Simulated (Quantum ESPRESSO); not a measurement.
# LiTi2O4 (Fd-3m): the Ti K absorption edge, part 2 of 3

What does one-electron theory with a core hole give for the Ti K edge of LiTi2O4 (Fd-3m)?

Quantum ESPRESSO 7.5; X-ray absorption near-edge structure, plane-wave PAW PBEsol, one-electron final states by a Lanczos continued fraction.

So far. Step 2 (Ground state of the crystal): The mesh shows no gap, so the system is treated as a metal and the core electron is put at the Fermi level (neutral cell). Step 3 (Spectrum without a core hole, Ti atom 1): Main maxima below 30 eV (height): 0.9 eV (0.17), 6.7 eV (0.35), 12.8 eV (1.42), 15.4 eV (1.50), 19.1 eV (4.16), 23.2 eV (1.61), 27.4 eV (1.50) and 29.9 eV (2.29). A K edge sees empty p states.

**6. The atom with a core hole**

Level of this step: all-electron atom with a core hole and its PAW potential, PBEsol, scalar-relativistic (Quantum ESPRESSO).

The final state has one core electron fewer, so a PAW data set is made for an atom with that hole.

File Ti.pbesol-nx-kjpaw-1sch.ld1.in:

```
&input
   title='Ti', zed=22., rel=1, iswitch=3, dft='PBESOL',
   config='1s1 2s2 2p6 3s2 3p6 4s2 4p0 3d3'
/
&inputp
   file_pseudopw='Ti.pbesol-nx-kjpaw-1sch.UPF', author='',
   lpaw=.true.,
   pseudotype=3,
   lloc=-1,
   rcloc=2.55,
   which_augfun='PSQ',
   rmatch_augfun_nc=.true.,
   nlcc=.true.,
   new_core_ps=.true.,
   rcore=1.3,
   tm=.true.,
   zval=5,
   lgipaw_reconstruction=.true., use_paw_as_gipaw=.true.
/
6
4S  1  0  2.00  0.00  2.00  2.75  0.0
4S  1  0  0.00  3.00  2.00  2.75  0.0
4P  2  1  0.00  0.00  2.00  2.75  0.0
4P  2  1  0.00  3.00  2.00  2.75  0.0
3D  3  2  3.00  0.00  1.20  2.30  0.0
3D  3  2  0.00  0.30  1.20  2.30  0.0
```

Launch:

```bash
> ld1.x < Ti.pbesol-nx-kjpaw-1sch.ld1.in > Ti.pbesol-nx-kjpaw-1sch.ld1.out
```

The log of the run:

```text
     [... banner and references ...]
PAW data will be used for GIPAW calculation
     --------------------------- All-electron run ----------------------------

     Ti
     scalar relativistic calculation

     atomic number is 22.00
     dft =PBESOL   lsd =0 sic =0 latt =0  beta=0.20 tr2=1.0E-14
     Exchange-correlation= PBESOL
                           (   1   4  10   8   0   0   0)
     mesh =1177 r(mesh) = 100.37945 a.u. xmin = -7.00 dx = 0.01250
     1 Ry =  13.60569312 eV, c = 137.03599908

     n l     nl                  e(Ry)          e(Ha)          e(eV)
     1 0     1S 1( 1.00)      -375.2499      -187.6250     -5105.5354
     2 0     2S 1( 2.00)       -42.9929       -21.4965      -584.9488
     2 1     2P 1( 6.00)       -36.9039       -18.4519      -502.1028
[...]
final scf error:  7.9E-15 reached in  34 iterations

     Etot =   -1339.233061 Ry,    -669.616530 Ha,  -18221.194045 eV

     Ekin =    1348.218736 Ry,     674.109368 Ha,   18343.450390 eV
     Encl =   -3264.281020 Ry,   -1632.140510 Ha,  -44412.805822 eV
     Eh   =     647.016549 Ry,     323.508274 Ha,    8803.108610 eV
     Exc  =     -70.187326 Ry,     -35.093663 Ha,    -954.947223 eV

     normalization and overlap integrals

     s(1S/1S) =  1.000000  <r> =   0.0687  <r2> =    0.0063  r(max) =   0.0449
     s(1S/2S) = -0.002294
     s(1S/3S) = -0.000832
     s(1S/4S) = -0.000221
     s(2S/2S) =  1.000000  <r> =   0.3142  <r2> =    0.1166  r(max) =   0.2616
[...]
s(2P/2P) =  1.000000  <r> =   0.2753  <r2> =    0.0933  r(max) =   0.2089
     s(2P/3P) = -0.000379
     s(2P/4P) = -0.000073
     s(3S/3S) =  1.000000  <r> =   0.9642  <r2> =    1.0732  r(max) =   0.8365
[...]
Ekin =    1348.218736 Ry,     674.109368 Ha,   18343.450390 eV
     Encl =   -3264.281020 Ry,   -1632.140510 Ha,  -44412.805822 eV
     Eh   =     647.016549 Ry,     323.508274 Ha,    8803.108610 eV
     Exc  =     -70.187326 Ry,     -35.093663 Ha,    -954.947223 eV

     normalization and overlap integrals

[...]
s(2S/4S) = -0.000124
     s(2P/2P) =  1.000000  <r> =   0.2753  <r2> =    0.0933  r(max) =   0.2089
     s(2P/3P) = -0.000379
     s(2P/4P) = -0.000073
     s(3S/3S) =  1.000000  <r> =   0.9642  <r2> =    1.0732  r(max) =   0.8365
     s(3S/4S) = -0.000070
     s(3P/3P) =  1.000000  <r> =   1.0188  <r2> =    1.2243  r(max) =   0.8470
     s(3P/4P) = -0.000043
     s(4S/4S) =  1.000000  <r> =   3.3909  <r2> =   13.2806  r(max) =   2.8122
     s(4P/4P) =  1.000000  <r> =   4.6492  <r2> =   25.6325  r(max) =   3.6563
     s(3D/3D) =  1.000000  <r> =   1.4284  <r2> =    2.7640  r(max) =   0.8904

     ------------------------ End of All-electron run ------------------------

     ---------------------- Testing the pseudopotential ----------------------

     Ti
     scalar relativistic calculation

     atomic number is 22.00   valence charge is  5.00
     dft = SLA  PW   PSX  PSC   lsd =0 sic =0 latt =0  beta=0.20 tr2=1.0E-14
     mesh =1177 r(mesh) = 100.37945 xmin = -7.00 dx = 0.01250

     n l     nl             e AE (Ry)        e PS (Ry)    De AE-PS (Ry)
[...]
2 1     4P   1( 0.00)       -0.10859       -0.10859       -0.00000
     3 2     3D   1( 3.00)       -0.40361       -0.40361        0.00000

     eps = 3.6E-18  iter =  4

     Etot =   -1339.233061 Ry,    -669.616530 Ha,  -18221.194045 eV
     Etotps =   -77.014915 Ry,     -38.507457 Ha,   -1047.841295 eV

     Ekin =      31.064069 Ry,      15.532034 Ha,     422.648189 eV
     Encl =     -48.927781 Ry,     -24.463890 Ha,    -665.696372 eV
     Ehrt =      11.036122 Ry,       5.518061 Ha,     150.154092 eV
     Ecxc =     -70.187325 Ry,     -35.093662 Ha,    -954.947204 eV
     (Ecc =     -16.411763 Ry,      -8.205882 Ha,    -223.293415 eV)

     ---------------------- End of pseudopotential test ----------------------
```

Elapsed: 0.91 s, on 1 MPI rank of Intel Xeon 6975P-C (Granite Rapids), shared host; peak memory 0.12 GiB.

Removing the core electron and adding it to the valence shell costs the free atom 4979.2 eV.

**7. Cell with XCH, Ti atom 1**

The holes are 5.9 Å apart. The excited electron is kept in the cell, where it fills the lowest empty states and screens the hole.

File scf.in:

```
&control
   calculation='scf', prefix='x', pseudo_dir='../pp', outdir='tmp', tprnfor=.true.
/
&system
   ibrav=0, nat=14, ntyp=4, nbnd=44
   ecutwfc=50, ecutrho=360
   occupations='smearing', smearing='mv', degauss=0.015
/
&electrons
   conv_thr=1.4e-07, electron_maxstep=120
   mixing_beta=0.5
/
ATOMIC_SPECIES
Ti0 1.0 Ti.pbesol-nx-kjpaw-1sch.UPF
Ti 1.0 Ti.pbesol-nx-kjpaw.UPF
O 1.0 O.pbesol-n-kjpaw.UPF
Li 1.0 Li.pbesol-sl-kjpaw.UPF
CELL_PARAMETERS angstrom
  0.00000000 4.19550000 4.19550000
  4.19550000 0.00000000 4.19550000
  4.19550000 4.19550000 0.00000000
ATOMIC_POSITIONS crystal
Ti0  0.12500000 0.62500000 0.12500000
Ti   0.12500000 0.12500000 0.62500000
Ti   0.62500000 0.12500000 0.12500000
Ti   0.12500000 0.12500000 0.12500000
O    0.36000000 0.36000000 0.92000000
O    0.89000000 0.33000000 0.89000000
O    0.36000000 0.36000000 0.36000000
O    0.33000000 0.89000000 0.89000000
O    0.36000000 0.92000000 0.36000000
O    0.89000000 0.89000000 0.33000000
O    0.92000000 0.36000000 0.36000000
O    0.89000000 0.89000000 0.89000000
Li   0.75000000 0.75000000 0.75000000
Li   0.50000000 0.50000000 0.50000000
K_POINTS automatic
5 5 5 0 0 0
```

Launch:

```bash
> OMP_NUM_THREADS=1 mpirun --oversubscribe --bind-to none -np 4 pw.x -nk 4 -in scf.in > scf.out
```

The log of the run:

```text
     [... banner and references ...]
[banner, memory and clock lines left out]
using ibrav=0 with symmetry is DISCOURAGED, use correct ibrav instead

     G-vector sticks info

     bravais-lattice index     =            0
     lattice parameter (alat)  =      11.2124  a.u.
     unit-cell volume          =     996.7306 (a.u.)^3
     number of atoms/cell      =           14
     number of atomic types    =            4
     number of electrons       =        71.00
     number of Kohn-Sham states=           44
     kinetic-energy cutoff     =      50.0000  Ry
     charge density cutoff     =     360.0000  Ry
     scf convergence threshold =      1.4E-07
     mixing beta               =       0.5000
     number of iterations used =            8  plain     mixing
     Exchange-correlation= SLA  PW   PSX  PSC
                           (   1   4  10   8   0   0   0)

     celldm(1)=  11.212374  celldm(2)=   0.000000  celldm(3)=   0.000000
     celldm(4)=   0.000000  celldm(5)=   0.000000  celldm(6)=   0.000000

     crystal axes: (cart. coord. in units of alat)
               a(1) = (   0.000000   0.707107   0.707107 )
               a(2) = (   0.707107   0.000000   0.707107 )
               a(3) = (   0.707107   0.707107   0.000000 )

     reciprocal axes: (cart. coord. in units 2 pi/alat)
               b(1) = ( -0.707107  0.707107  0.707107 )
               b(2) = (  0.707107 -0.707107  0.707107 )
               b(3) = (  0.707107  0.707107 -0.707107 )

     PseudoPot. #1 for Ti:     Pseudo is Projector augmented-wave + core cor, Zval =  5.0

     PseudoPot. #2 for Ti:     Pseudo is Projector augmented-wave + core cor, Zval =  4.0

[...]
iteration # 21     ecut=    50.00 Ry     beta= 0.50
     Davidson diagonalization with overlap
     ethr =  7.69E-10,  avg # of iterations =  8.9

     End of self-consistent calculation

          k = 0.0000 0.0000 0.0000 (  5961 PWs)   bands (ev):

   -37.3319 -37.3302 -12.8582 -11.8937 -11.8010 -11.8010 -11.5065 -11.2768
   -11.2383 -11.2383  -0.6229   0.1194   0.1870   0.1870   1.1391   1.1391
     1.5216   1.6345   1.6345   2.0473   2.0473   2.0664   2.8064   2.8324
     2.8324   3.1735   3.2821   3.2821   3.7023   3.7023   3.7790   4.3755
     4.3995   4.3995   6.7921   6.7921   7.6421   8.2209   8.2210   8.5314
     8.6247   8.6260   9.0746   9.1371

     [... bands of 18 further k-points ...]

     the Fermi energy is     7.7055 ev

!    total energy              =    -695.40632752 Ry
     total all-electron energy =     -7688.747091 Ry
     estimated scf accuracy    <       0.00000003 Ry
     smearing contrib. (-TS)   =      -0.00354256 Ry
     internal energy E=F+TS    =    -695.40278496 Ry

     The total energy is F=E-TS. E is the sum of the following terms:
     one-electron contribution =     -94.26888089 Ry
     hartree contribution      =      92.83023291 Ry
     xc contribution           =    -149.71804986 Ry
     ewald contribution        =    -236.20639872 Ry
     one-center paw contrib.   =    -308.03968840 Ry

     convergence has been achieved in  21 iterations

     Forces acting on atoms (cartesian axes, Ry/au):

     atom    1 type  1   force =     0.00000000    0.00000000   -0.00000000
     atom    2 type  2   force =     0.00000000   -0.00000000    0.00000000
     atom    3 type  2   force =     0.00000000    0.00000000   -0.00000000
[...]
atom   13 type  4   force =    -0.00024763    0.00024763   -0.00024763
     atom   14 type  4   force =     0.00024763   -0.00024763    0.00024763

     Total force =     0.120318     Total SCF correction =     0.000285

     XML data file, charge density, pseudopotentials, collected wavefunctions
```

Wall time 76 s (4 MPI ranks); peak memory 0.25 GiB; 5.1 min of CPU time.

Energy with the hole: -104610.733 eV, cores included.

**8. Spectrum with XCH, Ti atom 1**

The Lanczos recursion gives the spectrum without computing empty bands; each polarisation needs a run of its own on the full k mesh. xe0 is set between filled and empty states, and states below it are cut, here at the Fermi level, which holds the excited electron. The file of filecore holds the core orbital, taken from the hole-free data set.

File xspectra.in:

```
&input_xspectra
   calculation='xanes_dipole', edge='K'
   prefix='x', outdir='tmp', xiabs=1, xe0=7.7055
   xonly_plot=.false., x_save_file='xanes.sav'
   xniter=3000, xcheck_conv=20, xerror=0.005
   xcoordcrys=.false., xepsilon(1)=1, xepsilon(2)=0, xepsilon(3)=0
/
&plot
   xnepoint=413, xemin=-10, xemax=45, terminator=.true., cut_occ_states=.true.
   xgamma=0.4
/
&pseudos
   filecore='../Ti.wfc'
/
&cut_occ
   cut_desmooth=0.1, cut_stepl=0.05, cut_stepu=0.05, cut_ierror=1e-5
/
5 5 5 0 0 0
```

Launch:

```bash
> OMP_NUM_THREADS=1 mpirun --oversubscribe --bind-to none -np 4 xspectra.x -nk 4 -in xspectra.in > xspectra.out
```

The log of the run:

```text
     [... banner and references ...]
Reading input_file

     calculation: xanes_dipole

     xepsilon  [cartesian coordinates]:   1.000000   0.000000   0.000000

     xonly_plot: FALSE
        => complete calculation: Lanczos + spectrum plot

     filecore (core-wavefunction file): ../Ti.wfc

     main plot parameters:
        cut_occ_states: TRUE
        gamma_mode:  constant
        -> using xgamma [eV]:  0.40
        xemin [eV]: -10.00
        xemax [eV]:  45.00
        xnepoint:  413
        xe0 [eV]:   7.705500 (energy zero read in input file)

     WARNING: variable ef_r is obsolete

                      Reading SCF save directory: x.save

     tmp/x.save/

     Exchange-correlation= PBESOL
                           (   1   4  10   8   0   0   0)

     G-vector sticks info

                           Getting the Fermi energy

     From SCF save directory:
        ehomo [eV]:    8.0208 (highest occupied level)
        elumo [eV]:    8.0750 (lowest occupied level)
        ef    [eV]:    8.0208

     -> ef (in eV) will be written in x_save_file

                           Energy zero of the spectrum

     -> ef will NOT be used as energy zero of the spectrum
       (because xe0 read in input file)

     G-vector sticks info

     bravais-lattice index     =            0
     lattice parameter (alat)  =      11.2124  a.u.
     unit-cell volume          =     996.7306 (a.u.)^3
     number of atoms/cell      =           14
     number of atomic types    =            4
     number of electrons       =        71.00
     number of Kohn-Sham states=           44
     kinetic-energy cutoff     =      50.0000  Ry
     charge density cutoff     =     360.0000  Ry
     Exchange-correlation= PBESOL
                           (   1   4  10   8   0   0   0)

     celldm(1)=  11.212374  celldm(2)=   0.000000  celldm(3)=   0.000000
     celldm(4)=   0.000000  celldm(5)=   0.000000  celldm(6)=   0.000000

     crystal axes: (cart. coord. in units of alat)
               a(1) = (   0.000000   0.707107   0.707107 )
               a(2) = (   0.707107   0.000000   0.707107 )
               a(3) = (   0.707107   0.707107   0.000000 )

     reciprocal axes: (cart. coord. in units 2 pi/alat)
               b(1) = ( -0.707107  0.707107  0.707107 )
               b(2) = (  0.707107 -0.707107  0.707107 )
               b(3) = (  0.707107  0.707107 -0.707107 )

     PseudoPot. #1 for Ti:     Pseudo is Projector augmented-wave + core cor, Zval =  5.0

     PseudoPot. #2 for Ti:     Pseudo is Projector augmented-wave + core cor, Zval =  4.0

     ../pp/O.pbesol-n-kjpaw.UPF
     Pseudo is Projector augmented-wave + core cor, Zval =  6.0
     Shape of augmentation charge: PSQ
     Using radial grid of 1095 points,  4 beta functions with:
                l(1) =   0
                l(2) =   0
                l(3) =   1
                l(4) =   1
     Q(r) pseudized with 0 coefficients

     PseudoPot. #4 for Li:     Pseudo is Projector augmented-wave, Zval =  3.0

     atomic species   valence    mass     pseudopotential
     Ti0               5.00     1.00000     Ti( 1.00)
     Ti                4.00     1.00000     Ti( 1.00)
     O                 6.00     1.00000     O ( 1.00)
     Li                3.00     1.00000     Li( 1.00)

     12 Sym. Ops., with inversion, found

   Cartesian axes

     site n.     atom                  positions (alat units)
         1        Ti0    tau(   1) = (   0.5303301   0.1767767   0.5303301  )
         2        Ti     tau(   2) = (   0.5303301   0.5303301   0.1767767  )
         3        Ti     tau(   3) = (   0.1767767   0.5303301   0.5303301  )
         4        Ti     tau(   4) = (   0.1767767   0.1767767   0.1767767  )
         5        O      tau(   5) = (   0.9050967   0.9050967   0.5091169  )
         6        O      tau(   6) = (   0.8626703   1.2586501   0.8626703  )
         7        O      tau(   7) = (   0.5091169   0.5091169   0.5091169  )
         8        O      tau(   8) = (   1.2586501   0.8626703   0.8626703  )
[...]
12        O      tau(  12) = (   1.2586501   1.2586501   1.2586501  )
        13        Li     tau(  13) = (   1.0606602   1.0606602   1.0606602  )
        14        Li     tau(  14) = (   0.7071068   0.7071068   0.7071068  )

     number of k points=   125  Marzari-Vanderbilt smearing, width (Ry)=  0.0150

     Number of k-points >= 100: set verbosity='high' to print them.

     Dense  grid:   115147 G-vectors     FFT dimensions: (  72,  72,  72)

     Smooth grid:    47591 G-vectors     FFT dimensions: (  60,  60,  60)

     The potential is recalculated from file :
     tmp/x.save/charge-density

     Starting wfcs are   78 atomic wfcs
     Checking if some PAW data can be deallocated...

               Reading core wavefunction file for the absorbing atom

     ../Ti.wfc successfully read

                              Attributing the PAW radii
                     for the absorbing atom [units: Bohr radius]

        PAW proj 1: r_paw(l= 0)= 4.12  (1.5*r_cut)
        PAW proj 2: r_paw(l= 0)= 4.12  (1.5*r_cut)
        PAW proj 3: r_paw(l= 1)= 4.12  (1.5*r_cut)
        PAW proj 4: r_paw(l= 1)= 4.12  (1.5*r_cut)
        PAW proj 5: r_paw(l= 2)= 3.45  (1.5*r_cut)
        PAW proj 6: r_paw(l= 2)= 3.45  (1.5*r_cut)

        NB: The calculation will not necessary use all these r_paw values.
            - For a edge in the electric-dipole approximation,
              only the r_paw(l=1) values are used.
            - For a K edge in the electric-quadrupole approximation,
              only the r_paw(l=2) values are used.

            - For a L2 or L3 edge in the electric-quadrupole approximation,

              all projectors (s, p and d) are used.

                          Starting XANES calculation
                     in the electric dipole approximation

     Method of calculation based on the Lanczos recursion algorithm
        - STEP 1: Construction of a kpoint-dependent Lanczos basis,
          in which the Hamiltonian is tridiagonal (each 'iter'
          corresponds to the calculation of one more Lanczos vector)
        - STEP 2: Calculation of the cross-section as a continued fraction
          averaged over the k-points.

     ... Begin STEP 1 ...

        Radial transition matrix element(s) used in the calculation of the
        initial vector of the Lanczos basis (|tilde{phi}_abs> normalized)
        | For PAW proj. (l=1) #1: radial matrix element =   0.005607935
        | For PAW proj. (l=1) #2: radial matrix element =   0.009564726

NB: the    32 k-point are not all listed below because npool=  4
        |-------------------------------------------------------------
        ! k-point #     1:  ( 0.0000,  0.0000,  0.0000),  0.0160,   1
        |-------------------------------------------------------------
 okvan= T
        |   Norm of the initial Lanczos vector: 0.68901031E-02
        |   Estimated error at iter     20:   1.00519080
        |   Estimated error at iter     40:   0.46114982
        |   Estimated error at iter     60:   0.41470171
        |   Estimated error at iter     80:   0.27899186
        |   Estimated error at iter    100:   0.29409824
[...]
!   => CONVERGED at iter    280 with error=  0.00316849
        |-------------------------------------------------------------
        ! k-point #     2:  ( 0.1414,  0.1414, -0.1414),  0.0160,   1
        |-------------------------------------------------------------
 okvan= T
        |   Norm of the initial Lanczos vector: 0.68901011E-02
[...]
!   => CONVERGED at iter    500 with error=  0.00441313
        |-------------------------------------------------------------
     [... 29 further k-points ...]
        ! k-point #    32:  ( 0.1414,  0.1414,  0.1414),  0.0160,   1
        |-------------------------------------------------------------
 okvan= T
        |   Norm of the initial Lanczos vector: 0.68901139E-02
[...]
|   Estimated error at iter    360:   0.03157427
        |   Estimated error at iter    380:   0.03192176
        |   Estimated error at iter    400:   0.02024329
        !   => CONVERGED at iter    420 with error=  0.00464308

     Results of STEP 1 successfully written in x_save_file
     x_save_file name:
     ->  xanes.sav
     x_save_file version:  2

     ... End STEP 1 ...

     ... Begin STEP 2 ...

     The spectrum is calculated using the following parameters:
        xe0 [eV]:    7.7055
        the occupied states are elimintate from the spectrum
        xemin [eV]: -10.00
        xemax [eV]:  45.00
        xnepoint:  413
        constant broadening parameter [eV]:    0.400
        Core level energy [eV]:  -4966.
         (from electron binding energy of neutral atoms in X-ray data booklet)

     Cross-section successfully written in xanes.dat

     ... End STEP 2 ...

                                END JOB XSpectra
```

The job ended after 84 s (4 MPI ranks; peak memory 0.2 GiB; 5.6 min of CPU time).

The Ti K spectrum, Ti atom 1, excited-electron core hole (neutral cell) (energy from the energy zero of the input (xe0, at the border of filled and empty states); intensity scaled to a mean of 1 over the first 20 eV; the points at xe0, where the cut of filled states can leave a spike, are interpolated):

| E (eV) | intensity |
| --- | --- |
| -2.0 | 0.02 |
| -1.5 | 0.02 |
| -1.0 | 0.02 |
| -0.5 | 0.03 |
| 0.0 | 0.05 |
| 0.5 | 0.09 |
| 1.0 | 0.16 |
| 1.5 | 0.14 |
| 2.0 | 0.08 |
| 2.5 | 0.08 |
| 3.0 | 0.10 |
| 3.5 | 0.13 |
| 4.0 | 0.11 |
| 4.5 | 0.09 |
| 5.0 | 0.11 |
| 5.5 | 0.14 |
| 6.0 | 0.22 |
| 6.5 | 0.29 |
| 7.0 | 0.31 |
| 7.5 | 0.25 |
| 8.0 | 0.33 |
| 8.5 | 0.42 |
| 9.0 | 0.54 |
| 9.5 | 0.65 |
| 10.0 | 0.69 |
| 10.5 | 0.80 |
| 11.0 | 0.92 |
| 11.5 | 0.89 |
| 12.0 | 1.04 |
| 12.5 | 1.25 |
| 13.0 | 1.43 |
| 13.5 | 1.20 |
| 14.0 | 1.09 |
| 14.5 | 1.14 |
| 15.0 | 1.35 |
| 15.5 | 1.60 |
| 16.0 | 1.50 |
| 16.5 | 1.56 |
| 17.0 | 2.02 |
| 17.5 | 2.39 |
| 18.0 | 2.87 |
| 18.5 | 3.40 |
| 19.0 | 4.14 |
| 19.5 | 3.32 |
| 20.0 | 2.34 |
| 20.5 | 1.75 |
| 21.0 | 1.43 |
| 21.5 | 1.27 |
| 22.0 | 1.15 |
| 22.5 | 1.09 |
| 23.0 | 1.20 |
| 23.5 | 1.43 |
| 24.0 | 1.24 |
| 24.5 | 1.27 |
| 25.0 | 1.14 |
| 25.5 | 1.17 |
| 26.0 | 1.18 |
| 26.5 | 1.13 |
| 27.0 | 1.26 |
| 27.5 | 1.45 |
| 28.0 | 1.46 |
| 28.5 | 1.63 |
| 29.0 | 1.75 |
| 29.5 | 1.94 |
| 30.0 | 2.18 |
| 30.5 | 2.03 |
| 31.0 | 1.71 |
| 31.5 | 1.72 |
| 32.0 | 1.81 |

Main maxima below 30 eV (height): 1.2 eV (0.17), 12.8 eV (1.45), 15.5 eV (1.60), 19.0 eV (4.15) and 23.4 eV (1.47). 

The total-energy difference is 4979.47 eV. One term is added: -22.82 eV, since the hole is spin-paired here and a spin-polarised one costs that much less in the free atom (computed apart). The photon energy is then 4956.65 eV. The tabulated edge of the element is 4966 eV. The functional leaves an error in such absolute values: in the free atom PBEsol prices this hole 6.2 eV below PBE (computed apart), and PBE is itself good to a few eV.

(Continued in part 3 of 3.)

[Banner, clock and machine lines of the logs are left out without a mark of their own.]

[Logs are printed without paths, hosts, clocks, repeated set-up lines and the standing remarks that a program may print on its own settings, such as how far it seeks lower states.]

[Hosts, paths, dates, database ids (printed as entryN), source tags and the programs' standing remarks are cut or masked in the printed files.]

[Lists of maxima count a maximum above −3 eV only where it reaches 4 % of the highest in the window and stands out from its surroundings by 2 % of it (1.5 % where it reaches 55 %); shoulders and weaker maxima are passed over, and of the rest the first, up to two pre-edge ones and the few strongest are named.]
